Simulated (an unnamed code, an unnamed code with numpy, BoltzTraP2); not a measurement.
# Strain and the band edges of KScTe2 (invented, CuAu-ordered zincblende type), part 2 of 2

Aim: how do the band edges of KScTe2 (invented, CuAu-ordered zincblende type) move and split under small strains? The cell was relaxed beforehand at this level; its volume lies 22.3 % under that of the starting entry.

unnamed code; DFT LDA, scalar-relativistic, plane waves, PAW.

So far. Step 5 (Strained cell: uniform, -0.5 %): The pressure is 0.37 GPa.

## (8) Strained cell: along z, +0.5 %

A stretch along z gives the potentials and stresses for that axis.

The cell differs from the one that the last finished run ended in (a 4.499 → 4.522 Å, c 7.975 → 8.015 Å).

input.yaml reads:

```yaml
crystal:
  lattice:
    - [4.5215102963, 0.0, 0.0]
    - [0.0, 4.5215102963, 0.0]
    - [0.0, 0.0, 8.0153234212]
  atoms:
    - { symbol: K, position: [0.0, 0.0, 0.0] }
    - { symbol: Sc, position: [0.5, 0.5, 0.5] }
    - { symbol: Te, position: [0.0, 0.5, 0.3057831796] }
    - { symbol: Te, position: [0.5, 0.0, 0.6942168204] }
kpoints:
  mp_grid: { grid: [6, 6, 4] }
hamiltonian:
  xc: lda
scf:
  occupations: { method: gaussian, width: 0.01 }
  n_extra_bands: 8
output:
  forces: true
  stress: true
  eigenvalues: true
  eigenstates: { kpoints: [[0.5, 0.5, 0.0], [0.0, 0.0, 0.5], [0.0, 0.0, 0.0]] }
  write_potential: true
  volumetric_format: npy
relax:
  adjacent_minimum: "off"
  f_tol: 0.002
  max_steps: 30
```

Command:

```bash
$ dft run input.yaml --threads 2 --pin off --max-ram 5120MiB --backend cpu --events-out ev --progress --plain --runs-dir out
```

Numbers of over 12 decimals in the logs are rounded to 6 here.

What it wrote:

```text
[...]
Crystal: 4 atoms, lattice volume = 163.866 Å³
Basis set: ecut = 420 eV, 3219 PW (Γ)
Bands: 34, of which v1, the nominal top of the filled ones, is band 26 counted from 1 (25 counted from 0)
Symmetry: 8 space group operations
[...]
k-points: 30 of 144 (time reversal used)
[...]
k-point 29: bands = [... 22 lower, 2.2891, 3.0268, 3.0268, 3.0996, 5.5513, 5.5513, 6.1469, 6.2550, ... 4 higher]
--- Relaxed structure (3 steps of the walk, 3 accepted, 0 SCFs on fresh bases) ---
  F+E_penalty+E_count = -17243.56861399 eV   max|allowed force component| = 1.309e-5 eV/Å
  atoms:
    - { symbol: K, position: [0, 0.0, 0] }
    - { symbol: Sc, position: [0.500000, 0.500000, 0.5] }
    - { symbol: Te, position: [0, 0.500000, 0.306090] }
    - { symbol: Te, position: [0.500000, 0.0, 0.693910] }
[key lines of the parts left out:]
SCF converged after 5 iterations
Free energy (F): -17243.568614 eV
Fermi energy:    4.666575 eV
P = ⅓ Tr σ = -0.1330 GPa (-1.330 kbar)
```

Elapsed: 19 s, on 2 threads of Arm Neoverse V2, shared host; peak memory 0.46 GiB; 38 s of CPU time.

From the run's Fermi level; bands 1 to 26 are filled. Levels at the listed points:

```csv
k1,k2,k3,band 24 (eV),band 25 (eV),band 26 (eV),band 27 (eV),band 28 (eV),band 29 (eV)
0.5,0.5,0,-1.64,-1.64,-1.224,0.8759,0.8759,1.45
0,0,0.5,-1.986,-0.8902,-0.8902,1.218,1.46,1.636
0,0,0,-1.99,-0.8759,-0.8759,1.256,1.459,1.752
```

## (9) Strained cell: along z, -0.5 %

The same strain reversed: the difference of the two runs gives the linear term.

The cell differs from the one that the last finished run ended in (c 8.015 → 7.936 Å).

Edit input.yaml of step 8 so:

```diff
@@ -4,3 +4,3 @@
     - [0.0, 4.5215102963, 0.0]
-    - [0.0, 0.0, 8.0153234212]
+    - [0.0, 0.0, 7.9355689593]
   atoms:
```

What it wrote:

```text
[...]
Crystal: 4 atoms, lattice volume = 162.235 Å³
Basis set: ecut = 420 eV, 3179 PW (Γ)
Bands: 34, of which v1, the nominal top of the filled ones, is band 26 counted from 1 (25 counted from 0)
Symmetry: 8 space group operations
[...]
k-points: 30 of 144 (time reversal used)
[...]
k-point 29: bands = [... 22 lower, 2.3537, 3.1070, 3.1070, 3.1707, 5.6249, 5.6249, 6.2208, 6.3310, ... 4 higher]
--- Relaxed structure (3 steps of the walk, 3 accepted, 0 SCFs on fresh bases) ---
  F+E_penalty+E_count = -17243.56855373 eV   max|allowed force component| = 1.692e-6 eV/Å
  atoms:
    - { symbol: K, position: [0, 0.0, 0] }
    - { symbol: Sc, position: [0.5, 0.5, 0.500000] }
    - { symbol: Te, position: [0, 0.5, 0.305456] }
    - { symbol: Te, position: [0.5, 0.0, 0.694544] }
[key lines of the parts left out:]
SCF converged after 5 iterations
Free energy (F): -17243.568554 eV
Fermi energy:    4.732265 eV
P = ⅓ Tr σ = 0.1405 GPa (1.405 kbar)
```

The job ended after 19 s (2 threads; peak memory 0.46 GiB; 38 s of CPU time).

From the run's Fermi level; bands 1 to 26 are filled. Levels at the listed points:

```csv
k1,k2,k3,band 24 (eV),band 25 (eV),band 26 (eV),band 27 (eV),band 28 (eV),band 29 (eV)
0.5,0.5,0,-1.625,-1.625,-1.202,0.8824,0.8824,1.456
0,0,0.5,-1.991,-0.8974,-0.8974,1.234,1.473,1.688
0,0,0,-1.983,-0.8824,-0.8824,1.287,1.472,1.803
```

## (10) Deformation potentials

Levels of different cells share no zero. Differences between bands need none; single edges are taken against the potential at the nuclei and a deep semicore band.

This step: DFT LDA, scalar-relativistic, plane waves, PAW (unnamed code with numpy post-processing).

Numbers from this step:

* modulus for uniform scaling (Voigt): 23.4 GPa
* conduction volume potential: 1.935 eV, from the deepest semicore band
* valence volume potential: 1.782 eV, from the deepest semicore band
* longitudinal constants: 30, 30, 39.7 GPa, along x, y and z of the run's Cartesian frame, ions relaxed
* effective acoustic potentials: 2.07, 3.62 eV, electrons and holes, as the scattering model takes them: the volume part, with a shear part where a uniaxial potential or b and d were obtained; below cubic symmetry the r.m.s. over the strain directions that were run, each counted once
* bulk modulus: 21.5 GPa
* volume deformation potential of the gap: 0.153 eV, dE_gap/dlnV
* pressure coefficient of the gap: -39.5 meV/GPa

Central differences at +-0.005; hydro per unit volume strain; mean over a degenerate set; potential at the nuclei: smooth potential under a Gaussian of 0.2 Å, mean over atoms; neither reference gives absolute potentials. Deformation, by row:

```csv
strain,band,point,kx (Å⁻¹),ky (Å⁻¹),kz (Å⁻¹),"dE/d(strain), from the electrostatic potential at the nuclei (eV)",the same from the deepest semicore band (eV),lowest branch less the mean (eV),highest branch less the mean (eV)
hydro,conduction,M,-0.695,-0.695,0,1.36,1.935,0,0
hydro,conduction,Z,0,0,-0.394,0.76,1.336,-,-
hydro,valence,Γ,0,0,0,1.207,1.782,0,0
xx,conduction,M,-0.695,-0.695,0,0.863,1.716,-0.539,0.539
xx,conduction,Z,0,0,-0.394,0.485,1.338,-,-
xx,valence,Γ,0,0,0,-0.026,0.827,-3.531,3.531
zz,conduction,M,-0.695,-0.695,0,2.357,2.303,0,0
zz,conduction,Z,0,0,-0.394,1.37,1.316,-,-
zz,valence,Γ,0,0,0,3.66,3.606,0,0
```

One per cent more volume, by uniform scaling, moves the gap of 1.76 eV by +2 meV.

## (11) What came out

```
modulus for uniform scaling (Voigt)     : 23.4 GPa
conduction volume potential             : 1.935 eV, from the deepest semicore band
valence volume potential                : 1.782 eV, from the deepest semicore band
longitudinal constants                  : 30, 30, 39.7 GPa, along x, y and z of the run's Cartesian frame, ions relaxed
effective acoustic potentials           : 2.07, 3.62 eV, electrons and holes, as the scattering model takes them: the volume part, with a shear part where a uniaxial potential or b and d were obtained; below cubic symmetry the r.m.s. over the strain directions that were run, each counted once
bulk modulus                            : 21.5 GPa
volume deformation potential of the gap : 0.153 eV, dE_gap/dlnV
pressure coefficient of the gap         : -39.5 meV/GPa
```

In words: The gap changes by 0.15 eV per unit of uniform volume strain, and by -40 meV per GPa of hydrostatic pressure. The gap hardly moves with uniform scaling of the cell. Pressure strains the axes unevenly, so the pressure coefficient follows from the strain along each axis and is not the volume potential over the bulk modulus. Differences between bands need no reference. Shifts of a single edge depend on the reference, and neither one used here is absolute. Spin–orbit coupling is left out, which can shift and split bands of the heavier elements. The structure was built on a prototype and is not known to exist; its stability against other structures was not tested. Below cubic symmetry pressure strains the axes unequally, so the pressure coefficient is built from the potentials along the axes and differs from −a/B.

[Launcher and loader lines and one remark on files are left out of these logs.]

[Logs are printed without paths, hosts, clocks, repeated set-up lines and the standing remarks that a program may print on its own settings, such as how far it seeks lower states.]

[Hosts, paths, dates, database ids (printed as entryN), source tags and the programs' standing remarks are cut or masked in the printed files.]
